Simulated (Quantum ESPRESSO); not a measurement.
**CuS (F-43m): the S K absorption edge**

Aim: the near-edge shape at the S K edge of CuS (F-43m), and what the core hole does to it.

Program: Quantum ESPRESSO 7.5. Level of theory: X-ray absorption near-edge structure, plane-wave PAW PBEsol, one-electron final states by a Lanczos continued fraction. Results are calculated unless marked as measured.

### 1. The structure

It takes space group F-43m (No. 216, cubic). Conventional cell: a = 5.160 Å, b = 5.160 Å, c = 5.160 Å, α = 90.00°, β = 90.00°, γ = 90.00°. Nearest to Cu lie 4 S at 2.23 Å. Nearest to S lie 4 Cu at 2.23 Å. Farther neighbours and most contacts between anions are not listed.

As a file:

```cif
data_structure
_symmetry_space_group_name_H-M 'F-43m'
_symmetry_Int_Tables_number 216
_cell_length_a 5.1601
_cell_length_b 5.1601
_cell_length_c 5.1601
_cell_angle_alpha 90.000
_cell_angle_beta 90.000
_cell_angle_gamma 90.000
_cell_volume 137.39
loop_
_atom_site_label
_atom_site_type_symbol
_atom_site_symmetry_multiplicity
_atom_site_Wyckoff_symbol
_atom_site_fract_x
_atom_site_fract_y
_atom_site_fract_z
_atom_site_occupancy
Cu1 Cu 4 c 0.25000 0.25000 0.25000 1
S1 S 4 a 0.00000 0.00000 0.00000 1
```

### 2. Ground state of the crystal

The ground state comes first: it tells whether the system has a gap, which decides how the excited electron is treated.

The PAW data sets are made with ld1.x, with reconstruction data.

The input, scf.in:

```
&control
   calculation='scf', prefix='x', pseudo_dir='../pp', outdir='tmp', tprnfor=.true.
/
&system
   ibrav=0, nat=2, ntyp=2, nbnd=13
   ecutwfc=45, ecutrho=260
   occupations='smearing', smearing='mv', degauss=0.015
/
&electrons
   conv_thr=2.0e-08, electron_maxstep=120
   mixing_beta=0.5
/
ATOMIC_SPECIES
Cu 1.0 Cu.pbesol-dn-kjpaw.UPF
S3 1.0 S.pbesol-nl-kjpaw.UPF
CELL_PARAMETERS angstrom
  0.00000000 2.58003011 2.58003011
  2.58003011 0.00000000 2.58003011
  2.58003011 2.58003011 0.00000000
ATOMIC_POSITIONS crystal
Cu   0.75000000 0.75000000 0.75000000
S3   0.00000000 0.00000000 0.00000000
K_POINTS automatic
9 9 9 0 0 0
```

Command:

```
OMP_NUM_THREADS=1 mpirun --oversubscribe --bind-to none -np 4 pw.x -nk 4 -in scf.in > scf.out
```

Log:

```text
     [... banner and references ...]
using ibrav=0 with symmetry is DISCOURAGED, use correct ibrav instead

     G-vector sticks info
     --------------------

     Using Slab Decomposition

     bravais-lattice index     =            0
     lattice parameter (alat)  =       6.8951  a.u.
     unit-cell volume          =     231.7933 (a.u.)^3
     number of atoms/cell      =            2
     number of atomic types    =            2
     number of electrons       =        17.00
     number of Kohn-Sham states=           13
     kinetic-energy cutoff     =      45.0000  Ry
     charge density cutoff     =     260.0000  Ry
     scf convergence threshold =      2.0E-08
     mixing beta               =       0.5000
     number of iterations used =            8  plain     mixing
     Exchange-correlation= SLA  PW   PSX  PSC
                           (   1   4  10   8   0   0   0)

     celldm(1)=   6.895069  celldm(2)=   0.000000  celldm(3)=   0.000000
     celldm(4)=   0.000000  celldm(5)=   0.000000  celldm(6)=   0.000000

     crystal axes: (cart. coord. in units of alat)
               a(1) = (   0.000000   0.707107   0.707107 )
               a(2) = (   0.707107   0.000000   0.707107 )
               a(3) = (   0.707107   0.707107   0.000000 )

     reciprocal axes: (cart. coord. in units 2 pi/alat)
               b(1) = ( -0.707107  0.707107  0.707107 )
               b(2) = (  0.707107 -0.707107  0.707107 )
               b(3) = (  0.707107  0.707107 -0.707107 )

     PseudoPot. #1 for Cu:     Pseudo is Projector augmented-wave + core cor, Zval = 11.0

     ../pp/S.pbesol-nl-kjpaw.UPF
     Pseudo is Projector augmented-wave + core cor, Zval =  6.0
     Shape of augmentation charge: PSQ
     Using radial grid of 1151 points,  4 beta functions with:
                l(1) =   0
                l(2) =   0
                l(3) =   1
                l(4) =   1
     Q(r) pseudized with 0 coefficients

     atomic species   valence    mass     pseudopotential
     Cu               11.00     1.00000     Cu( 1.00)
     S3                6.00     1.00000     S ( 1.00)

     24 Sym. Ops. (no inversion) found

   Cartesian axes

     site n.     atom                  positions (alat units)
         1        Cu     tau(   1) = (   1.0606602   1.0606602   1.0606602  )
         2        S3     tau(   2) = (   0.0000000   0.0000000   0.0000000  )

     number of k points=    35  Marzari-Vanderbilt smearing, width (Ry)=  0.0150
                       cart. coord. in units 2pi/alat
        k(    1) = (   0.0000000   0.0000000   0.0000000), wk =   0.0027435
        k(    2) = (   0.0785674   0.0785674  -0.0785674), wk =   0.0219479
        k(    3) = (   0.1571348   0.1571348  -0.1571348), wk =   0.0219479
        k(    4) = (   0.2357023   0.2357023  -0.2357023), wk =   0.0219479
        k(    5) = (   0.3142697   0.3142697  -0.3142697), wk =   0.0219479
[...]
k(   33) = (  -0.0785674  -0.5499719   0.7071068), wk =   0.0658436
        k(   34) = (  -0.0000000  -0.4714045   0.6285394), wk =   0.0658436
        k(   35) = (  -0.0785674  -0.3928371   0.7071068), wk =   0.0658436

     Dense  grid:    16361 G-vectors     FFT dimensions: (  36,  36,  36)

     Smooth grid:     9409 G-vectors     FFT dimensions: (  30,  30,  30)

     Initial potential from superposition of free atoms

     starting charge      16.9998, renormalised to      17.0000
     Starting wfcs are   13 randomized atomic wfcs
     Checking if some PAW data can be deallocated...

     per-process dynamical memory:    22.4 Mb

     Self-consistent Calculation

     iteration #  1     ecut=    45.00 Ry     beta= 0.50
     Davidson diagonalization with overlap
     ethr =  1.00E-02,  avg # of iterations =  4.7

     Threshold (ethr) on eigenvalues was too large:
     Diagonalizing with lowered threshold

     Davidson diagonalization with overlap
[...]
Davidson diagonalization with overlap
     ethr =  7.21E-06,  avg # of iterations =  1.9

     total energy              =    -275.44293510 Ry
     estimated scf accuracy    <       0.00000226 Ry

     iteration #  6     ecut=    45.00 Ry     beta= 0.50
     Davidson diagonalization with overlap
     ethr =  1.33E-08,  avg # of iterations =  5.5

     total energy              =    -275.44294401 Ry
     estimated scf accuracy    <       0.00000013 Ry

     iteration #  7     ecut=    45.00 Ry     beta= 0.50
     Davidson diagonalization with overlap
     ethr =  7.36E-10,  avg # of iterations =  2.5

     total energy              =    -275.44294397 Ry
     estimated scf accuracy    <       0.00000016 Ry

     iteration #  8     ecut=    45.00 Ry     beta= 0.50
     Davidson diagonalization with overlap
     ethr =  7.36E-10,  avg # of iterations =  2.0

     total energy              =    -275.44294401 Ry
     estimated scf accuracy    <       0.00000004 Ry

     iteration #  9     ecut=    45.00 Ry     beta= 0.50
     Davidson diagonalization with overlap
     ethr =  2.17E-10,  avg # of iterations =  1.1

     End of self-consistent calculation

          k = 0.0000 0.0000 0.0000 (  1243 PWs)   bands (ev):

    -6.9508   2.6882   2.6882   2.6882   4.3301   4.3301   8.2722   8.2722
     8.2722  10.3770  14.1274  14.1274  14.1274

          k = 0.0786 0.0786-0.0786 (  1209 PWs)   bands (ev):

    -6.8402   2.5543   2.7174   2.7174   4.3233   4.3233   7.4616   8.1211
     8.1211  11.0308  14.0806  14.3707  14.3707

          k = 0.1571 0.1571-0.1571 (  1185 PWs)   bands (ev):

    -6.5392   2.1890   2.7865   2.7865   4.3203   4.3203   6.1785   7.7671
     7.7671  11.6327  14.5442  14.7802  14.7802

          k = 0.2357 0.2357-0.2357 (  1176 PWs)   bands (ev):

    -6.1502   1.7029   2.8541   2.8541   4.3503   4.3503   5.1488   7.3892
     7.3892  11.6408  14.8243  14.8243  15.7180

          k = 0.3143 0.3143-0.3143 (  1182 PWs)   bands (ev):

    -5.8594   1.3228   2.8897   2.8897   4.3960   4.3960   4.6117   7.1438
     7.1438  11.5403  14.6852  14.6852  16.5945

          k = 0.1571 0.0000-0.0000 (  1199 PWs)   bands (ev):

[...]
k =-0.2357-0.3928 0.3928 (  1183 PWs)   bands (ev):

[...]
k =-0.1571-0.3143 0.3143 (  1177 PWs)   bands (ev):

[...]
k =-0.0786-0.2357 0.2357 (  1192 PWs)   bands (ev):

[...]
k =-0.0000-0.1571 0.1571 (  1183 PWs)   bands (ev):

[...]
k =-0.1571-0.4714 0.4714 (  1176 PWs)   bands (ev):

[...]
k = 0.3143 0.1571-0.0000 (  1179 PWs)   bands (ev):

[...]
k = 0.3928 0.2357-0.0786 (  1181 PWs)   bands (ev):

[...]
k = 0.4714 0.1571-0.0000 (  1185 PWs)   bands (ev):

[...]
k = 0.0000-0.3143 0.4714 (  1180 PWs)   bands (ev):

[...]
k =-0.0786-0.5500 0.7071 (  1183 PWs)   bands (ev):

    -5.4802   1.4445   2.9854   3.2394   4.2804   4.4254   4.7309   5.2907
     5.7159  11.7953  12.8665  17.3087  18.7663

          k =-0.0000-0.4714 0.6285 (  1179 PWs)   bands (ev):

    -5.4390   1.6940   2.6512   3.2364   4.1691   4.4132   4.6524   5.1071
     5.8121  12.3227  13.8562  16.8562  17.1646

          k =-0.0786-0.3928 0.7071 (  1182 PWs)   bands (ev):

    -5.4561   1.9477   2.3462   3.2417   4.2105   4.3692   4.7758   4.9327
     5.8539  13.2315  14.4011  15.2281  16.8479

     the Fermi energy is     6.9694 ev

!    total energy              =    -275.44294401 Ry
     total all-electron energy =     -4104.460859 Ry
     estimated scf accuracy    <          1.3E-10 Ry
     smearing contrib. (-TS)   =       0.00018388 Ry
     internal energy E=F+TS    =    -275.44312789 Ry

     The total energy is F=E-TS. E is the sum of the following terms:
     one-electron contribution =     -54.03926376 Ry
     hartree contribution      =      44.88084067 Ry
     xc contribution           =     -49.12975436 Ry
     ewald contribution        =     -84.67545638 Ry
     one-center paw contrib.   =    -132.47949407 Ry

     convergence has been achieved in   9 iterations

     Forces acting on atoms (cartesian axes, Ry/au):

     atom    1 type  1   force =     0.00000000    0.00000000    0.00000000
     atom    2 type  2   force =    -0.00000000   -0.00000000   -0.00000000

     Total force =     0.000000     Total SCF correction =     0.000000

     XML data file, charge density, pseudopotentials, collected wavefunctions

=------------------------------------------------------------------------------=
   JOB DONE.
=------------------------------------------------------------------------------=
```

Wall time 2.9 s (4 MPI ranks of AMD EPYC 9R45, shared host); peak memory 0.08 GiB; 11 s of CPU time.

Absorbing atoms carry a label of their own (element plus a letter or digit), as the spectrum program needs them as separate species.

The mesh shows no gap, so the system is treated as a metal and the core electron is put at the Fermi level (neutral cell).

### 3. Spectrum without a core hole, S atom 2

This cheap baseline ignores the attraction of the hole: it shows the absorber's empty states as they are in the ground state.

The absorber has 4 Cu at 2.23 Å (tetrahedral, site symmetry -43m).

The input, xspectra.in:

```
&input_xspectra
   calculation='xanes_dipole', edge='K'
   prefix='x', outdir='tmp', xiabs=2, xe0=6.9694
   xonly_plot=.false., x_save_file='xanes.sav'
   xniter=3000, xcheck_conv=20, xerror=0.005
   xcoordcrys=.false., xepsilon(1)=1, xepsilon(2)=0, xepsilon(3)=0
/
&plot
   xnepoint=413, xemin=-10, xemax=45, terminator=.true., cut_occ_states=.true.
   xgamma=0.4
/
&pseudos
   filecore='../S.wfc'
/
&cut_occ
   cut_desmooth=0.1, cut_stepl=0.05, cut_stepu=0.05, cut_ierror=1e-5
/
10 10 10 0 0 0
```

Command:

```
OMP_NUM_THREADS=1 mpirun --oversubscribe --bind-to none -np 4 xspectra.x -nk 4 -in xspectra.in > xspectra.out
```

Log:

```text
     [... banner and references ...]
Reading input_file

     calculation: xanes_dipole

     xepsilon  [cartesian coordinates]:   1.000000   0.000000   0.000000

     xonly_plot: FALSE
        => complete calculation: Lanczos + spectrum plot

     filecore (core-wavefunction file): ../S.wfc

     main plot parameters:
        cut_occ_states: TRUE
        gamma_mode:  constant
        -> using xgamma [eV]:  0.40
        xemin [eV]: -10.00
        xemax [eV]:  45.00
        xnepoint:  413
        xe0 [eV]:   6.969400 (energy zero read in input file)

[...]
Results of STEP 1 successfully written in x_save_file
     x_save_file name:
     ->  xanes.sav
     x_save_file version:  2

     ... End STEP 1 ...

     ... Begin STEP 2 ...

     The spectrum is calculated using the following parameters:
        xe0 [eV]:    6.9694
        the occupied states are elimintate from the spectrum
        xemin [eV]: -10.00
        xemax [eV]:  45.00
        xnepoint:  413
        constant broadening parameter [eV]:    0.400
        Core level energy [eV]:  -2472.
         (from electron binding energy of neutral atoms in X-ray data booklet)

     Cross-section successfully written in xanes.dat

     ... End STEP 2 ...

                                END JOB XSpectra
```

Run time: 15 s. Hardware: 4 MPI ranks; peak memory 0.11 GiB; 60 s of CPU time.

The S K spectrum, S atom 2, no core hole (energy from the energy zero of the input (xe0, at the border of filled and empty states); intensity scaled to a mean of 1 over the first 20 eV; the points at xe0, where the cut of filled states can leave a spike, are interpolated):

```
E (eV)  intensity
  -2.0       0.08
  -1.5       0.12
  -1.0       0.21
  -0.5       0.45
   0.0       1.19
   0.5       1.63
   1.0       1.07
   1.5       0.47
   2.0       0.23
   2.5       0.16
   3.0       0.15
   3.5       0.16
   4.0       0.22
   4.5       0.37
   5.0       0.65
   5.5       0.92
   6.0       1.13
   6.5       1.32
   7.0       1.72
   7.5       1.56
   8.0       1.36
   8.5       1.60
   9.0       1.50
   9.5       1.64
  10.0       1.66
  10.5       1.27
  11.0       1.12
  11.5       0.97
  12.0       1.16
  12.5       1.08
  13.0       0.96
  13.5       0.85
  14.0       0.72
  14.5       0.77
  15.0       0.73
  15.5       0.73
  16.0       0.89
  16.5       0.96
  17.0       1.10
  17.5       1.22
  18.0       1.19
  18.5       1.40
  19.0       1.26
  19.5       0.87
  20.0       0.94
  20.5       1.23
  21.0       1.37
  21.5       0.98
  22.0       0.78
  22.5       0.74
  23.0       0.84
  23.5       0.90
  24.0       0.83
  24.5       0.68
  25.0       0.58
  25.5       0.61
  26.0       0.77
  26.5       0.80
  27.0       0.70
  27.5       0.74
  28.0       0.85
  28.5       0.77
  29.0       0.60
  29.5       0.50
  30.0       0.49
  30.5       0.55
  31.0       0.69
  31.5       0.83
  32.0       1.07
```

Main maxima below 24 eV (height): 0.4 eV (1.66), 7.1 eV (1.76), 8.6 eV (1.62), 9.8 eV (1.78), 18.7 eV (1.50) and 21.0 eV (1.38). A K edge sees empty p states on the absorber.

### 4. Another broadening

The final state's lifetime shortens with energy, so measured features broaden above the edge; the saved Lanczos coefficients are redrawn with a width that grows.

The input, xspectra_plot.in:

```
&input_xspectra
   calculation='xanes_dipole', edge='K'
   prefix='x', outdir='tmp', xiabs=2, xe0=6.9694
   xonly_plot=.true., x_save_file='xanes.sav'
   xniter=3000, xcheck_conv=20, xerror=0.005
   xcoordcrys=.false., xepsilon(1)=1, xepsilon(2)=0, xepsilon(3)=0
/
&plot
   xnepoint=413, xemin=-10, xemax=45, terminator=.true., cut_occ_states=.true.
   gamma_mode='variable', gamma_energy(1)=4, gamma_energy(2)=25, gamma_value(1)=0.3, gamma_value(2)=2.5
/
&pseudos
   filecore='../S.wfc'
/
&cut_occ
   cut_desmooth=0.1, cut_stepl=0.05, cut_stepu=0.05, cut_ierror=1e-5
/
10 10 10 0 0 0
```

Command:

```
OMP_NUM_THREADS=1 xspectra.x -in xspectra_plot.in > xspectra_plot.out
```

Log:

```text
     [... banner and references ...]
Reading input_file
     -------------------------------------------------------------------------

     calculation: xanes_dipole

     xonly_plot: TRUE
        => only the spectrum plot

     main plot parameters:
        cut_occ_states: TRUE
        gamma_mode:  variable
        -> first, constant up to point ( 4.00, 0.30) [eV]
        -> then, linear up to point (25.00, 2.50) [eV]
        -> finally, constant up to xemax
        xemin [eV]: -10.00
        xemax [eV]:  45.00
        xnepoint:  413
[...]
xemin [eV]: -10.00
        xemax [eV]:  45.00
        xnepoint:  413
        energy-dependent broadening parameter:
         -> first, constant up to point ( 4.00, 0.30) [eV]
         -> then, linear up to point (25.00, 2.50) [eV]
         -> finally, constant up to xemax
        Core level energy [eV]:  -2472.
         (from electron binding energy of neutral atoms in X-ray data booklet)

     Cross-section successfully written in xanes.dat

     -------------------------------------------------------------------------
                                END JOB XSpectra
     -------------------------------------------------------------------------
[key lines of the parts left out:]
Fermi level [eV]:   7.3089
```

Wall time 6.3 s (1 MPI rank); peak memory 0.1 GiB.

With a Lorentzian half width 0.3 eV up to 4 eV, rising linearly to 2.5 eV at 25 eV, the maxima are 0.3 eV (1.95), 7.1 eV (1.59), 9.5 eV (1.50) and 18.3 eV (1.08).

### 5. Reference energy of the supercell

The photon energy needs a difference of total energies, so the cell and mesh of the coming hole run are first run without a hole.

The input, scf.in:

```
&control
   calculation='scf', prefix='x', pseudo_dir='../pp', outdir='tmp', tprnfor=.true.
/
&system
   ibrav=0, nat=12, ntyp=2, nbnd=63
   ecutwfc=45, ecutrho=260
   occupations='smearing', smearing='mv', degauss=0.015
/
&electrons
   conv_thr=1.2e-07, electron_maxstep=120
   mixing_beta=0.5
/
ATOMIC_SPECIES
Cu 1.0 Cu.pbesol-dn-kjpaw.UPF
S 1.0 S.pbesol-nl-kjpaw.UPF
CELL_PARAMETERS angstrom
  -2.58003011 -2.58003011 -5.16006023
  -2.58003011 -2.58003011 5.16006023
  -5.16006023 2.58003011 -2.58003011
ATOMIC_POSITIONS crystal
Cu   0.87500000 0.62500000 0.00000000
Cu   0.20833333 0.62500000 0.33333333
Cu   0.37500000 0.12500000 0.00000000
Cu   0.54166667 0.62500000 0.66666667
Cu   0.70833333 0.12500000 0.33333333
Cu   0.04166667 0.12500000 0.66666667
S    0.00000000 0.00000000 0.00000000
S    0.33333333 0.00000000 0.33333333
S    0.50000000 0.50000000 0.00000000
S    0.66666667 0.00000000 0.66666667
S    0.83333333 0.50000000 0.33333333
S    0.16666667 0.50000000 0.66666667
K_POINTS automatic
5 4 5 0 0 0
```

Command:

```
OMP_NUM_THREADS=1 mpirun --oversubscribe --bind-to none -np 4 pw.x -nk 4 -in scf.in > scf.out
```

Log:

```text
     [... banner and references ...]
[banner, memory and clock lines left out]
Found identity + (  0.3333  0.0000  0.3333) symmetry
     This is a supercell, fractional translations are disabled
     using ibrav=0 with symmetry is DISCOURAGED, use correct ibrav instead

     G-vector sticks info

     bravais-lattice index     =            0
     lattice parameter (alat)  =      11.9426  a.u.
     unit-cell volume          =    1390.7599 (a.u.)^3
[...]
atom    1 type  1   force =    -0.00041730   -0.00041730    0.00047882
     atom    2 type  1   force =    -0.00040866   -0.00049813    0.00039196
     atom    3 type  1   force =    -0.00045828   -0.00045828    0.00043872
[...]
atom   11 type  2   force =     0.00043587    0.00043889   -0.00041685
     atom   12 type  2   force =     0.00043889    0.00043587   -0.00041685

     Total force =     0.002589     Total SCF correction =     0.000252

     XML data file, charge density, pseudopotentials, collected wavefunctions
[key lines of the parts left out:]
!    total energy              =   -1652.65769966 Ry
the Fermi energy is     6.9801 ev
convergence has been achieved in  12 iterations
```

The job ended after 55 s (4 MPI ranks; peak memory 0.29 GiB).

Reference energy: -335064.210 eV with the cores included.

(Part 1 of 3 ends here.)

[Banner, clock and machine lines of the logs are left out without a mark of their own.]

[Logs are printed without paths, hosts, clocks, repeated set-up lines and the standing remarks that a program may print on its own settings, such as how far it seeks lower states.]

[Hosts, paths, dates, database ids (printed as entryN), source tags and the programs' standing remarks are cut or masked in the printed files.]

[Lists of maxima count a maximum above −3 eV only where it reaches 4 % of the highest in the window and stands out from its surroundings by 2 % of it (1.5 % where it reaches 55 %); shoulders and weaker maxima are passed over, and of the rest the first, up to two pre-edge ones and the few strongest are named.]
